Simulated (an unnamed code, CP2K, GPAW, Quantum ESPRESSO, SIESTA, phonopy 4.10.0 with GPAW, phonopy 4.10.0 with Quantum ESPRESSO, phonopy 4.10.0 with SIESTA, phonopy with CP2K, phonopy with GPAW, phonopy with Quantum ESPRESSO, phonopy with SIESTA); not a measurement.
## Na3TeI (Pm-3m): modes at Γ in several programs

Is this structure of Na3TeI (Pm-3m) stable at the zone centre, and do the programs agree?

Calculated with Quantum ESPRESSO 7.5; DFT PBEsol, plane waves, GBRV ultrasoft pseudopotentials (first level).

Report form: the programs' logs are mostly left out.

The structure was built from a prototype and need not be the compound's stable phase.

### Step 1. Set-up

The structure is cubic, space group Pm-3m (No. 221). The conventional cell has a = 6.137 Å, b = 6.137 Å, c = 6.137 Å, α = 90.00°, β = 90.00°, γ = 90.00°. Nearest to I lie 12 Na at 4.34 Å. Nearest to Te lie 6 Na at 3.07 Å. Nearest to Na lie 2 Te at 3.07 Å. Farther neighbours and most contacts between anions are not listed.

### Step 2. A probe with smearing

A cheap run with smearing and empty bands tells whether the crystal has a gap, which sets the smearing width and the k meshes later on.

This step: DFT PBEsol, scalar-relativistic, plane waves, PAW; PAW set soft_1 (unnamed code).

Input file input.yaml:

```yaml
crystal:
  lattice:
    - [6.137, 0.0, 0.0]
    - [0.0, 6.137, 0.0]
    - [0.0, 0.0, 6.137]
  atoms:
    - { symbol: I, position: [0.0, 0.0, 0.0] }
    - { symbol: Te, position: [0.5, 0.5, 0.5] }
    - { symbol: Na, position: [0.5, 0.5, 0.0] }
    - { symbol: Na, position: [0.5, 0.0, 0.5] }
    - { symbol: Na, position: [0.0, 0.5, 0.5] }
kpoints:
  mp_grid: { grid: [4, 4, 4] }
hamiltonian:
  xc: pbesol
  pseudopotentials: { kind: paw, paw: { folder: soft_1 }, xc_functional: pbe }
scf:
  occupations: { method: gaussian, width: 0.1 }
output:
  forces: true
  stress: true
  eigenvalues: true
```

The run is started by

```bash
$ dft run input.yaml --threads 4 --pin off --max-ram 9216MiB --backend cpu --events-out ev --progress --plain --runs-dir out
```

Elapsed: 1.8 s, on 4 threads of Arm Neoverse V1, shared host; peak memory 0.58 GiB; 6.5 s of CPU time.

Worked out from the results:

```yaml
pressure: -1.671 GPa
gap_on_the_k_mesh: 2.092 eV
volume_per_atom: 46.23 Å³
```

A gap of 2.1 eV opens on this mesh, so the crystal is taken as an insulator; the start stands at -1.7 GPa.

### Step 3. Relaxing the cell, Quantum ESPRESSO PBEsol

A level has its own equilibrium cell, which is sought here; levels that aren't relaxed below take the first one's cell. Plane waves with GBRV ultrasoft potentials: the basis doesn't move with the atoms and converges with the cutoff.

This step: DFT PBEsol, plane waves, GBRV ultrasoft pseudopotentials (Quantum ESPRESSO 7.5).

Input file relax.py:

```python
import os
import numpy as np
from ase.io import read, write
from ase.calculators.espresso import Espresso, EspressoProfile
from ase.constraints import FixSymmetry
from ase.optimize import BFGS
from ase.filters import FrechetCellFilter

def calculator(label):
    return Espresso(profile=EspressoProfile(command='mpirun -n 4 pw.x -nk 4', pseudo_dir=os.path.abspath('pseudo')), directory=label,
                    pseudopotentials={'I': 'I.upf', 'Te': 'Te.upf', 'Na': 'Na.upf'}, kpts=(4, 4, 4),
                    input_data=dict(ecutwfc=61.0, ecutrho=366.0, occupations='smearing', smearing='gaussian', degauss=0.002, conv_thr=1e-10,
                                    mixing_beta=0.7, electron_maxstep=200, tprnfor=True, tstress=True, disk_io='none'))

atoms = read('POSCAR')
atoms.set_constraint(FixSymmetry(atoms, symprec=1e-3))
atoms.calc = calculator('relax')
opt = BFGS(FrechetCellFilter(atoms), trajectory='relax.traj')
if not opt.run(fmax=0.002, steps=80):
    raise RuntimeError('relaxation not converged')
print('cell', atoms.cell.cellpar().round(4), 'volume per atom', round(atoms.get_volume() / len(atoms), 4))
```

Input file POSCAR:

```
I  Te Na
 1.0000000000000000
     6.1369999999999996    0.0000000000000000    0.0000000000000000
     0.0000000000000000    6.1369999999999996    0.0000000000000000
     0.0000000000000000    0.0000000000000000    6.1369999999999996
 I   Te  Na 
   1   1   3
Direct
  0.0000000000000000  0.0000000000000000  0.0000000000000000
  0.5000000000000000  0.5000000000000000  0.5000000000000000
  0.5000000000000000  0.5000000000000000  0.0000000000000000
  0.5000000000000000  0.0000000000000000  0.5000000000000000
  0.0000000000000000  0.5000000000000000  0.5000000000000000
```

The run is started by

```bash
$ python relax.py
```

Hardware: 4 MPI ranks.

The steps of the relaxation:

```csv
step,energy less that of the first step (eV),volume (Å³)
1,0.0000,231.14
2,-0.0096,230.19
3,-0.2024,204.16
4,-0.2222,191.60
5,-0.2234,194.00
6,-0.2235,193.86
```

```csv
"conventional cell, symmetrised",before,after,change
a (Å),6.137,5.788,-5.7 %
b (Å),6.137,5.788,-5.7 %
c (Å),6.137,5.788,-5.7 %
volume (Å³/atom),46.23,38.77,-16.1 %
```

Final coordinates:

```xyz
5
Lattice="5.7876 0.0000 0.0000 0.0000 5.7876 0.0000 0.0000 0.0000 5.7876" Properties=species:S:1:pos:R:3 pbc="T T T"
I     0.0000    0.0000    0.0000
Te    2.8938    2.8938    2.8938
Na    2.8938    2.8938    0.0000
Na    2.8938    0.0000    2.8938
Na    0.0000    2.8938    2.8938
```

Worked out from the results:

```
volume per atom : 38.77 Å³
```

The cutoff is raised for this step, since the stress converges more slowly than the forces and a low one would shrink the cell.

### Step 4. Forces on displaced atoms, Quantum ESPRESSO PBEsol (own cell)

At the zone centre all cells move alike, so single atoms of the unit cell are moved, by 0.02 Å along the few directions that symmetry leaves unlike.

Input file forces.py:

```python
import os
import numpy as np
from ase.io import read, write
from ase.calculators.espresso import Espresso, EspressoProfile
from glob import glob

def calculator(label):
    return Espresso(profile=EspressoProfile(command='mpirun -n 4 pw.x -nk 4', pseudo_dir=os.path.abspath('pseudo')), directory=label,
                    pseudopotentials={'I': 'I.upf', 'Te': 'Te.upf', 'Na': 'Na.upf'}, kpts=(4, 4, 4),
                    input_data=dict(ecutwfc=45.0, ecutrho=270.0, occupations='smearing', smearing='gaussian', degauss=0.002, conv_thr=1e-10,
                                    mixing_beta=0.7, electron_maxstep=200, tprnfor=True, tstress=False, disk_io='none'))

forces = []
for name in sorted(glob('POSCAR-*')):
    atoms = read(name, format='vasp')
    atoms.calc = calculator(name.replace('POSCAR', 'disp'))
    forces.append(atoms.get_forces())
    print(name, 'energy', round(atoms.get_potential_energy(), 6), 'eV  largest force', round(float(abs(forces[-1]).max()), 5), 'eV/A', flush=True)
np.save('forces.npy', np.array(forces))
```

Input file POSCAR:

```
I  Te Na
 1.0000000000000000
     5.7875566000000029    0.0000000000000000    0.0000000000000000
     0.0000000000000000    5.7875566000000029    0.0000000000000000
     0.0000000000000000    0.0000000000000000    5.7875566000000029
 I   Te  Na 
   1   1   3
Direct
  0.0000000000000000  0.0000000000000000  0.0000000000000000
  0.5000000000000000  0.5000000000000000  0.5000000000000000
  0.5000000000000000  0.5000000000000000  0.0000000000000000
  0.5000000000000000  0.0000000000000000  0.5000000000000000
  0.0000000000000000  0.5000000000000000  0.5000000000000000
```

Input file displace.py:

```python
import phonopy
from phonopy.interface.calculator import read_crystal_structure, write_supercells_with_displacements

cell, info = read_crystal_structure('POSCAR', interface_mode='vasp')
ph = phonopy.Phonopy(cell, supercell_matrix=[1, 1, 1], primitive_matrix='P')
ph.generate_displacements(distance=0.02)
write_supercells_with_displacements('vasp', ph.supercell, ph.supercells_with_displacements)
ph.save('phonopy_disp.yaml')
print(len(ph.supercells_with_displacements), 'displaced supercells of', len(ph.supercell), 'atoms')
```

The run is started by

```bash
$ python displace.py
$ python forces.py
```

The largest force components lie between 0.0082 and 0.094 eV/Å. The forces are taken at 45 Ry, well under the cutoff of the relaxation, so they carry a larger basis error.

### Step 5. From forces to phonons, Quantum ESPRESSO PBEsol (own cell)

Forces over shifts give the constants, symmetry fills in the rest, and the drift of the forces is removed so that the acoustic modes vanish at Γ.

Input file phonons.py:

```python
import numpy as np
import phonopy

ph = phonopy.load('phonopy_disp.yaml', produce_fc=False, is_nac=False)
f = np.load('forces.npy')
ph.forces = f - f.mean(axis=1, keepdims=True)
ph.produce_force_constants()
ph.symmetrize_force_constants()
ph.run_qpoints([[0, 0, 0]])
print('THz', np.round(ph.qpoints.frequencies[0], 3))
ph.set_irreps([0, 0, 0], degeneracy_tolerance=0.05)
ph.show_irreps()
```

The run is started by

```bash
$ python phonons.py
```

Worked out from the results:

```yaml
highest_optical_zone_centre_mode_no_lo_to_term: 259.3 cm⁻¹
lowest_optical_zone_centre_mode: -62.24 cm⁻¹
```

No LO-TO term; unit eigenvectors of the mass-weighted matrix. The modes at Γ (shares of kinetic energy by element, %) (negative means imaginary):

```
mode  frequency (cm⁻¹)  symmetry  I %  Te %  Na %
   1             -62.2       T1u   27     0    73
   2             -62.2       T1u   27     0    73
   3             -62.2       T1u   27     0    73
   4             -56.5       T2u    0     0   100
   5             -56.5       T2u    0     0   100
   6             -56.5       T2u    0     0   100
   7               0.0       T1u   39    39    21
   8               0.0       T1u   39    39    21
   9               0.0       T1u   39    39    21
  10              49.6       T1u   34    47    19
  11              49.6       T1u   34    47    19
  12              49.6       T1u   34    47    19
  13             259.3       T1u    0    13    87
  14             259.3       T1u    0    13    87
  15             259.3       T1u    0    13    87
```

Displacements in mode 3 (-62.2 cm⁻¹), the largest set to 1:
```
I1  -0.01  0.30 -0.36
Te2  0.00  0.01 -0.01
Na3  0.02 -0.83  0.05
Na4  0.02 -0.04  1.00
Na5  0.00 -0.83  1.00
```

Displacements in mode 4 (-56.5 cm⁻¹), the largest set to 1:
```
I1   0.00  0.00  0.00
Te2  0.00  0.00  0.00
Na3  0.02 -0.04  0.00
Na4 -0.02  0.00  1.00
Na5  0.00  0.04 -1.00
```

The lowest optical mode at Γ is imaginary, 62i cm⁻¹.

### Step 6. Displaced cells, GPAW LDA

Plane waves don't move with the atoms and converge with the cutoff; the PAW setups add fixed atomic parts.

This step: DFT LDA, scalar-relativistic, plane waves, GPAW PAW setups (GPAW 26.7.0).

Input file forces.py:

```python
import os
import numpy as np
from ase.io import read, write
from gpaw import GPAW, PW, FermiDirac
from glob import glob
from ase.parallel import parprint, world

def calculator(label):
    return GPAW(mode=PW(650), xc='LDA', kpts={'size': (4, 4, 4), 'gamma': True}, occupations=FermiDirac(0.01),
                convergence={'forces': 1e-4, 'density': 1e-7}, maxiter=200, txt=label + '.txt')

forces = []
for name in sorted(glob('POSCAR-*')):
    atoms = read(name, format='vasp')
    atoms.calc = calculator(name.replace('POSCAR', 'disp'))
    forces.append(atoms.get_forces())
    parprint(name, 'energy', round(atoms.get_potential_energy(), 6), 'eV  largest force', round(float(abs(forces[-1]).max()), 5), 'eV/A', flush=True)
if world.rank == 0:
    np.save('forces.npy', np.array(forces))
```

POSCAR is that of step 4.

displace.py is that of step 4.

The run is started by

```bash
$ python displace.py
$ mpirun -n 4 gpaw python forces.py
```

Hardware: 4 MPI ranks.

Numbers from this step:

- net force left over, by displaced cell: 0, 0, 0 eV/Å

The largest force components lie between 0.0076 and 0.089 eV/Å.

### Step 7. From forces to phonons, GPAW LDA

phonons.py is that of step 5.

The run is started by

```bash
$ python phonons.py
```

Numbers from this step:

```
highest optical zone-centre mode (no LO-TO term) : 249.0 cm⁻¹
lowest optical zone-centre mode                  : -63.3 cm⁻¹
```

No LO-TO term; unit eigenvectors of the mass-weighted matrix. The modes at Γ (shares of kinetic energy by element, %) (negative means imaginary):

```csv
mode,frequency (cm⁻¹),symmetry,I %,Te %,Na %
1,-63.3,T1u,31,0,69
2,-63.3,T1u,31,0,69
3,-63.3,T1u,31,0,69
4,-54.4,T2u,0,0,100
5,-54.4,T2u,0,0,100
6,-54.4,T2u,0,0,100
7,0.0,T1u,39,39,21
8,0.0,T1u,39,39,21
9,0.0,T1u,39,39,21
10,52.6,T1u,30,47,23
11,52.6,T1u,30,47,23
12,52.6,T1u,30,47,23
13,249.0,T1u,0,13,87
14,249.0,T1u,0,13,87
15,249.0,T1u,0,13,87
```

Displacements in mode 2 (-63.3 cm⁻¹), the largest set to 1:
```
I1   0.05  0.04 -0.40
Te2  0.00  0.00  0.03
Na3 -0.13 -0.10  0.08
Na4 -0.13 -0.01  1.00
Na5 -0.01 -0.10  1.00
```

Displacements in mode 15 (249.0 cm⁻¹), the largest set to 1:
```
I1   0.00  0.00  0.00
Te2  0.00 -0.10 -0.17
Na3  0.00 -0.02  1.00
Na4  0.00  0.59 -0.03
Na5  0.00 -0.02 -0.03
```

The highest optical mode goes from 259 cm⁻¹ in the first level to 249 cm⁻¹ in the same cell, which was relaxed with PBEsol and not with LDA.

### Step 8. Side by side: Quantum ESPRESSO PBEsol GBRV ultrasoft 45 (own cell) and GPAW LDA 650

Both runs label their modes, so like is set beside like.

Numbers from this step:

```
root-mean-square difference : 5.47 cm⁻¹
largest difference          : 10.24 cm⁻¹
```

Optical modes, paired by symmetry label. Frequencies side by side, by row:

| q (reciprocal lattice) | mode | Quantum ESPRESSO PBEsol GBRV ultrasoft 45 (own cell) (cm⁻¹) | GPAW LDA 650 (cm⁻¹) |
| --- | --- | --- | --- |
| 0 0 0 | 1 | -62.24 | -63.3 |
| 0 0 0 | 2 | -62.24 | -63.3 |
| 0 0 0 | 3 | -62.24 | -63.3 |
| 0 0 0 | 4 | -56.49 | -54.37 |
| 0 0 0 | 5 | -56.49 | -54.37 |
| 0 0 0 | 6 | -56.49 | -54.37 |
| 0 0 0 | 10 | 49.62 | 52.62 |
| 0 0 0 | 11 | 49.62 | 52.62 |
| 0 0 0 | 12 | 49.62 | 52.62 |
| 0 0 0 | 13 | 259.3 | 249 |
| 0 0 0 | 14 | 259.3 | 249 |
| 0 0 0 | 15 | 259.3 | 249 |

The largest difference on the solved modes is 10.2 cm⁻¹, 3.9 % of the first level's highest frequency, on a mode that goes from 259 to 249 cm⁻¹.

### Step 9. Displaced cells, SIESTA PBEsol DZP

Strictly confined atomic orbitals (DZP) keep the basis small; forces then carry an error of the basis and a ripple from the real-space grid.

This step: DFT PBEsol, numerical atomic orbitals (DZP), PseudoDojo norm-conserving pseudopotentials converted to PSML (SIESTA 5.4.2).

Input file forces.py:

```python
import os
import numpy as np
from ase.io import read, write
from ase.units import Rydberg
from ase.calculators.siesta import Siesta
from ase.calculators.siesta.parameters import Species
from glob import glob

def calculator(label):
    return Siesta(label='siesta', directory=label, command='mpirun -n 4 siesta < PREFIX.fdf > PREFIX.out', xc='PBEsol', basis_set='DZP',
                  energy_shift=0.002 * Rydberg, mesh_cutoff=800 * Rydberg, spin='non-polarized', pseudo_path=os.path.abspath('pseudo'), symlink_pseudos=True,
                  species=[Species(symbol=e, basis_set='DZP', pseudopotential=e + '.psml') for e in ['I', 'Te', 'Na']],
                  fdf_arguments={'kgrid.MonkhorstPack': ['4 0 0 0.0', '0 4 0 0.0', '0 0 4 0.0'], 'SCF.DM.Tolerance': 1e-6, 'MaxSCFIterations': 200, 'SCF.MustConverge': True,
                                 'ElectronicTemperature': '0.01 eV', 'SCF.Mixer.Weight': 0.2, 'SCF.Mixer.History': 8, 'Diag.ParallelOverK': True,
                                 'Grid.CellSampling': ['0.5 0.5 0.0', '0.5 0.0 0.5', '0.0 0.5 0.5']})

forces = []
for name in sorted(glob('POSCAR-*')):
    atoms = read(name, format='vasp')
    atoms.calc = calculator(name.replace('POSCAR', 'disp'))
    forces.append(atoms.get_forces())
    print(name, 'energy', round(atoms.get_potential_energy(), 6), 'eV  largest force', round(float(abs(forces[-1]).max()), 5), 'eV/A', flush=True)
np.save('forces.npy', np.array(forces))
```

POSCAR is that of step 6.

displace.py is that of step 6.

The run is started by

```bash
$ python displace.py
$ python forces.py
```

Hardware: 4 MPI ranks.

Worked out from the results:

| Property | Result |
| --- | --- |
| net force left over, by displaced cell | 9.00e-5, 5.00e-5, 1.00e-5 eV/Å |

The largest force components lie between 0.0077 and 0.099 eV/Å.

### Step 10. From forces to phonons, SIESTA PBEsol DZP

phonons.py is that of step 7.

The run is started by

```bash
$ python phonons.py
```

Numbers from this step:

* highest optical zone-centre mode (no LO-TO term): 265.3 cm⁻¹
* lowest optical zone-centre mode: -65.51 cm⁻¹

No LO-TO term; unit eigenvectors of the mass-weighted matrix. Modes at Γ, with each element's share of the kinetic energy (negative means imaginary):

| mode | frequency (cm⁻¹) | symmetry | I % | Te % | Na % |
| --- | --- | --- | --- | --- | --- |
| 1 | -65.5 | T2u | 0 | 0 | 100 |
| 2 | -65.5 | T2u | 0 | 0 | 100 |
| 3 | -65.5 | T2u | 0 | 0 | 100 |
| 4 | -63.8 | T1u | 28 | 0 | 72 |
| 5 | -63.8 | T1u | 28 | 0 | 72 |
| 6 | -63.8 | T1u | 28 | 0 | 72 |
| 7 | 0.0 | T1u | 39 | 39 | 21 |
| 8 | 0.0 | T1u | 39 | 39 | 21 |
| 9 | 0.0 | T1u | 39 | 39 | 21 |
| 10 | 49.7 | T1u | 33 | 47 | 20 |
| 11 | 49.7 | T1u | 33 | 47 | 20 |
| 12 | 49.7 | T1u | 33 | 47 | 20 |
| 13 | 265.3 | T1u | 0 | 13 | 87 |
| 14 | 265.3 | T1u | 0 | 13 | 87 |
| 15 | 265.3 | T1u | 0 | 13 | 87 |

The highest optical mode goes from 259 cm⁻¹ in the first level to 265 cm⁻¹ in the same cell.

### Step 11. The two compared: Quantum ESPRESSO PBEsol GBRV ultrasoft 45 (own cell) and SIESTA PBEsol DZP

Worked out from the results:

```yaml
largest_difference: 9.02 cm⁻¹
```

Optical modes, paired by symmetry label. Frequencies side by side, by row:

| q (reciprocal lattice) | mode | Quantum ESPRESSO PBEsol GBRV ultrasoft 45 (own cell) (cm⁻¹) | SIESTA PBEsol DZP (cm⁻¹) |
| --- | --- | --- | --- |
| 0 0 0 | 1 | -62.24 | -63.81 |
| 0 0 0 | 2 | -62.24 | -63.81 |
| 0 0 0 | 3 | -62.24 | -63.81 |
| 0 0 0 | 4 | -56.49 | -65.51 |
| 0 0 0 | 5 | -56.49 | -65.51 |
| 0 0 0 | 6 | -56.49 | -65.51 |
| 0 0 0 | 10 | 49.62 | 49.74 |
| 0 0 0 | 11 | 49.62 | 49.74 |
| 0 0 0 | 12 | 49.62 | 49.74 |
| 0 0 0 | 13 | 259.3 | 265.3 |
| 0 0 0 | 14 | 259.3 | 265.3 |
| 0 0 0 | 15 | 259.3 | 265.3 |

The largest difference on the solved modes is 9.0 cm⁻¹, 3.5 % of the first level's highest frequency, on a mode that goes from 56i to 66i cm⁻¹.

[end of part 1 of 2]

[Host names and launcher messages were left out of these logs when they were recorded.]

[Logs are printed without paths, hosts, clocks, repeated set-up lines and the standing remarks that a program may print on its own settings, such as how far it seeks lower states.]

[Hosts, paths, dates, database ids (printed as entryN), source tags and the programs' standing remarks are cut or masked in the printed files.]
